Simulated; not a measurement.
The system is 1 ML V on W(110), 3 substrate layers.

The cell holds 8 atoms: 6 W and 2 V. Its edges and angles: a = 5.481 Å, b = 3.165 Å, c = 20.676 Å, α = 90.0°, β = 90.0°, γ = 54.7°. pseudomorphic film on a typed substrate lattice, hard-sphere layer spacings, unrelaxed, 14 A of vacuum. Vacuum lies along c.

```
W V
1.0
     3.16469   -4.47555    0.00000
     3.16469    0.00000    0.00000
     0.00000    0.00000   20.67604
W V
6 2
Direct
  0.00000 0.00000 0.33856
  0.50000 0.00000 0.33856
  0.00000 0.50000 0.44679
  0.50000 0.50000 0.44679
  0.00000 0.00000 0.55502
  0.50000 0.00000 0.55502
  0.00000 0.50000 0.66144
  0.50000 0.50000 0.66144
```

Computed with an electronic-structure code: r²SCAN; plane-wave spin-polarised DFT, collinear, default PAW files, self-consistent single point. Run with cutoff 500 eV, 7×14×1 k-mesh, Fermi-Dirac occupations, smearing width 0.1 eV, r2SCAN, search for lower states off, initial order antiferro q=(1/2,1/2,0) +--++-+-, supercell matrix ([2, 0, 0], [1, 1, 0], [0, 0, 1]), start orbitals atoms, starting moments 1 -1 -1 1 1 -1 1.5 -1.5 μB. Functional: r²SCAN. The program's own search for lower states was off in the run that this rests on.

Q: Give the site moment at this level of theory.

Opposed moments of equal size cancel, so the cell has no net moment. Symmetry leaves 4 kinds of site among the 8 atoms, and equivalent atoms carry values of equal size. Of the site moment by atom, the largest in size is 1.80 μB, on V7.

Site moment by atom:

```tsv
atom	site moment (μB)
W1	0.09
W2	-0.09
W3	0.01
W4	-0.01
W5	-0.18
W6	0.18
V7	1.80
V8	-1.80
```

[Logs and program files are shortened in this print: banners, set-up blocks, solver, clock and traceback lines can be left out without a mark of their own.]

Measured cost: 3.5 min on 4 threads of Arm Neoverse N1, shared host (SCF, r2SCAN, spin-polarised, VW3, 8 atoms, k-mesh 7×14×1, cutoff 500 eV).

[Logs are printed without paths, hosts, clocks, repeated set-up lines and the standing remarks that a program may print on its own settings, such as how far it seeks lower states.]

[Hosts, paths, dates, database ids (printed as entryN), source tags and the programs' standing remarks are cut or masked in the printed files.]

[Where a cell is said to come from a database of computed structures, the database is the Materials Project.]
